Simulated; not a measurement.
# What GeCl2 (model cell, started as fluorite) distorts into, part 3 of 3

Which phase does GeCl2 (model cell, started as fluorite) fall into along its unstable mode, and how much energy does it gain?

DFT PBEsol, scalar-relativistic, plane waves, PAW.

So far. Step 4 (The mode frozen in, largest atomic shift 0.22 Å): The run ends at a pressure of 1.60 GPa, with forces up to 0.059 eV/Å. Step 5 (Energy along the mode, all amplitudes (two of the runs …): The lowest of the steps tried is at 0.22 Å, 11.0 meV/atom below the parent; the bottom of the well need not coincide with a step.

The structure was built from a prototype and need not be the compound's stable phase.

### Step 6. Relaxation from the frozen mode (continued)

The steps of the relaxation (22 of 25):

| step | energy less that of the first step (eV) | largest force component (eV/Å) | pressure (GPa) | volume (Å³) |
| --- | --- | --- | --- | --- |
| 1 | 0.0000 | 0.0591 | 1.60 | 273.35 |
| 2 | -0.0918 | 0.2932 | -1.08 | 294.77 |
| 3 | -0.1274 | 0.2371 | -0.79 | 293.70 |
| 4 | -0.1964 | 0.1311 | -0.27 | 295.29 |
| 6 | -0.4735 | 0.1313 | -0.20 | 329.58 |
| 7 | -0.6304 | 0.0848 | -0.17 | 348.56 |
| 8 | -0.7499 | 0.1073 | -0.02 | 362.67 |
| 9 | -0.8936 | 0.0580 | -0.22 | 364.29 |
| 10 | -1.0026 | 0.1505 | -0.19 | 355.70 |
| 11 | -1.0779 | 0.0469 | -0.28 | 356.38 |
| 12 | -1.1268 | 0.1108 | -0.53 | 352.69 |
| 14 | -1.1464 | 0.0360 | -0.10 | 345.75 |
| 15 | -1.1525 | 0.0175 | -0.02 | 341.16 |
| 16 | -1.1534 | 0.0099 | -0.01 | 339.88 |
| 17 | -1.1535 | 0.0035 | 0.01 | 339.74 |
| 18 | -1.1535 | 0.0018 | 0.00 | 339.98 |
| 19* | -1.2512 | 0.0054 | 0.50 | 339.98 |
| 20 | -1.2726 | 0.0189 | 0.27 | 348.39 |
| 22 | -1.2811 | 0.0224 | 0.03 | 356.95 |
| 23 | -1.2813 | 0.0048 | -0.02 | 356.78 |
| 24 | -1.2813 | 0.0011 | 0.00 | 356.60 |
| 25* | -1.2823 | 0.0009 | -0.01 | 356.60 |

Relaxation steps marked * repeat the geometry before them on a plane-wave basis chosen anew for their cell, so energy and pressure can jump there. Other such steps can lie between the rows shown. Relaxation step 13 was tried and not accepted.

Forces are held to the 8 operations that the run works with; a distortion that breaks them can't arise in this run.

```csv
cell as run,before,after,change
a (Å),4.589,5.423,+18.2 %
b (Å),4.589,5.423,+18.2 %
c (Å),12.980,12.127,-6.6 %
volume (Å³/atom),22.78,29.72,+30.5 %
```

The atoms that moved most (Å, as changes of fractional coordinates times the final cell):

| atom | dx | dy | dz | length |
| --- | --- | --- | --- | --- |
| Cl11 | -1.074 | -0.040 | -1.338 | 1.716 |
| Cl9 | 1.074 | -0.040 | 1.338 | 1.716 |
| Cl12 | -1.074 | 0.040 | 1.338 | 1.716 |
| Cl8 | -1.074 | 1.338 | -0.040 | 1.716 |
| Cl6 | 1.074 | -1.338 | -0.040 | 1.716 |
| Cl7 | -1.074 | -1.338 | 0.040 | 1.716 |
| Cl10 | 1.074 | 0.040 | -1.338 | 1.716 |
| Cl5 | 1.074 | 1.338 | 0.040 | 1.716 |

Final coordinates:

```xyz
12
Lattice="0.0000 -3.8343 -3.8343 0.0000 3.8343 -3.8343 12.1274 0.0000 0.0000" Properties=species:S:1:pos:R:3 pbc="T T T"
Ge    9.0955    0.0000   -5.3940
Ge    3.0318    0.0000   -2.2747
Ge    6.0637   -1.5596    0.0000
Ge    0.0000    1.5596    0.0000
Cl   11.6859    3.1733   -1.7004
Cl    5.6222    0.6610   -2.1339
Cl    6.5052   -3.1733   -1.7004
Cl    0.4415   -0.6610   -2.1339
Cl    2.5903    1.7004   -0.6610
Cl    8.6540    2.1339   -3.1733
Cl    9.5370   -2.1339   -3.1733
Cl    3.4734   -1.7004   -0.6610
```

Numbers from this step:

| Item | Value |
| --- | --- |
| pressure | -0.005728 GPa |
| gap on the k-mesh | 2.792 eV |
| volume per atom | 29.72 Å³ |

ELF in the ac plane at fractional y = 0.192, with atoms of Ge and Cl within 0.2 Å of it. It is the smooth field of the valence electrons, not physical close to the nuclei.

Ten even steps from '0' (0.00) to '9' (0.89), each cell a mean:
```
513899984331136
401466521133455
000010002455321
000000258999862
200001589978996
200001589989996
000000379999974
000000024676531
000000000011000
001100000000000
134432000000000
478875200000001
688987300000003
578875200000002
234431000000000
001122110001210
212233431026775
632323441169999
842333431279999
732233310169999
311245541025676
103799985222332
315985697433345
415996797420026
```
Columns run along a (5.4 Å), rows up along c (12.1 Å). Atoms in or near the plane, at fractional coordinates: Ge at (0.80, 0.00), Cl at (0.36, 0.04).

Electrostatic potential energy in the ac plane at fractional y = 0.192, with atoms of Ge and Cl within 0.2 Å of it. With pseudopotentials it is smooth inside the atoms' cores, unlike the true potential.

Ten even steps from '_' (-38 eV) to '@' (8 eV), each cell a mean:
```
%%@@@@%%##++++##%%##--..__::++
@@@@@@@@@@@@@@@@@@%%##++++**%%
@@@@@@@@@@@@@@@@@@@@%%%%%%@@@@
@@@@@@@@@@@@@@@@%%**==++%%@@@@
@@@@@@@@@@@@@@@@**..____==%%@@
@@@@@@@@@@@@@@@@**..____++%%@@
@@@@@@@@@@@@@@@@@@##****%%@@@@
@@@@@@@@@@@@@@@@@@@@@@@@@@@@@@
@@@@@@@@@@@@@@@@@@@@@@@@@@@@@@
@@@@@@@@@@@@@@@@@@@@@@@@@@@@@@
@@@@@@@@@@@@@@@@@@@@@@@@@@@@@@
@@@@%%%%@@@@@@@@@@@@@@@@@@@@@@
@@%%####%%@@@@@@@@@@@@@@@@@@@@
@@@@%%%%%%@@@@@@@@@@@@@@@@@@@@
@@@@@@@@@@@@@@@@@@@@@@@@@@@@@@
@@@@@@%%%%%%@@@@@@@@@@@@@@@@@@
@@@@%%**++++##%%@@@@@@@@@@@@@@
%%%%**--..::++%%@@@@@@%%##**##
%%%%##==::--++%%@@@@@@**--::++
%%@@%%##**##%%@@@@@@@@##++==**
@@@@@@@@%%%%%%@@@@@@@@@@%%%%%%
@@@@@@%%++--==##@@@@%%%%%%%%@@
%%@@%%++______::####++--::==##
%%@@@@**..____--##**::____..==
```
Columns run along a (5.4 Å; values clipped at the 3rd and 97th percentile), rows up along c (12.1 Å). Atoms in or near the plane, at fractional coordinates: Ge at (0.80, 0.00), Cl at (0.36, 0.04).

Valence density in the ac plane at fractional y = 0.192, with atoms of Ge and Cl within 0.2 Å of it. It is the smooth field of the valence electrons, not physical close to the nuclei.

Ten steps, logarithmic in the rise over the least value, from '0' (0 e/Å³) to '9' (26 e/Å³), each cell a mean:
```
100123321137852
000001100112221
000000000111100
000000001333210
000000013444310
000000013444310
000000001232200
000000000000000
000000000000000
000000000000000
000000000000000
011110000000000
012221000000000
012210000000000
001100000000000
000010000000000
001122100000111
111354210012232
211243210012343
110111100012333
000111110001121
000233321001110
001343332124431
101343432249962
```
Columns run along a (5.4 Å), rows up along c (12.1 Å). Atoms in or near the plane, at fractional coordinates: Ge at (0.80, 0.00), Cl at (0.36, 0.04).

The distorted start has space group P4_12_12; the relaxation ends in P4_12_12.

### Step 7. Results

```yaml
unstable_mode_of_the_parent: q = (0, 0.25, 0.25), 79i cm⁻¹
depth_at_the_lowest_point_sampled: 11.0 meV/atom
largest_atomic_shift_at_that_point: 0.22 Å
space_group_reached_within_0p01_a: P4_12_12
energy_gained_over_the_parent_first_relaxation_on_the_mesh_of_the_frozen_mode: 118 meV/atom
volume_per_atom_phase_reached: 29.7 Å³
gap_on_the_k_mesh_phase_reached: 2.79 eV
```

What this shows: From this start the structure relaxes into P4_12_12, 118 meV/atom below the parent. At the parent's cell the well is 11.01 meV/atom deep on the steps tried, with its lowest point at a shift of 0.22 Å. Relaxing atoms and cell changes the gain by +106.85 meV/atom against the lowest step (energies at zero smearing). Most of the total comes from this relaxation. The frozen pattern makes up only 6 % of the final shifts of the atoms, so other modes or strain give most of the change. The modes of the phase reached were not computed on this path. Of the 6 patterns followed to their end from this parent, this one reaches the lowest energy. Each path keeps the symmetry of its pattern, so a lower phase may lie along a pattern not tried. The program warns that the interpolation holds no quadrupole term, so branches close to Γ can be off in this crystal. The volume moved by more than a tenth on the k mesh of the start, so the energy gain is rough. The starting cell was built on a prototype and not taken from a measurement, so the phase need not exist.

Measured cost of this study's runs, whether or not they are used above (PBEsol, GeCl2, cutoff 420 eV), all on 4 threads of Arm Neoverse V2, shared host:

| run | atoms | k-mesh | q-mesh | runs | wall time |
| --- | --- | --- | --- | --- | --- |
| SCF | 3 | 6×6×6 | – | 1 | 0.42 s |
| cell relaxation | 3 | 6×6×6 | – | 1 | 1.5 s |
| cell relaxation | 3 | 8×8×8 | – | 1 | 1.3 s |
| DFPT phonons and Raman tensors | 3 | 8×8×8 | – | 1 | 85 s |
| DFPT phonons | 3 | 8×8×8 | 4×4×4 | 1 | 2.1 min |
| SCF | 12 | 6×6×2 | – | 20 | 3.4 to 8.7 s each |
| cell relaxation | 12 | 6×6×2 | – | 3 | 55 s to 3.8 min each |
| SCF | 6 | 6×6×4 | – | 24 | 1.6 to 3.2 s each |
| cell relaxation | 6 | 6×6×4 | – | 3 | 34 to 76 s each |
| cell relaxation | 6 | 6×4×4 | – | 2 | 23 to 26 s each |
| DFPT phonons and Raman tensors | 6 | 6×4×4 | – | 2 | 5.1 min each |
| cell relaxation | 6 | 4×4×4 | – | 1 | 6.4 s |
| DFPT phonons and Raman tensors | 6 | 4×4×4 | – | 1 | 7.3 min |

[Logs are printed without paths, hosts, clocks, repeated set-up lines and the standing remarks that a program may print on its own settings, such as how far it seeks lower states.]

[Hosts, paths, dates, database ids (printed as entryN), source tags and the programs' standing remarks are cut or masked in the printed files.]
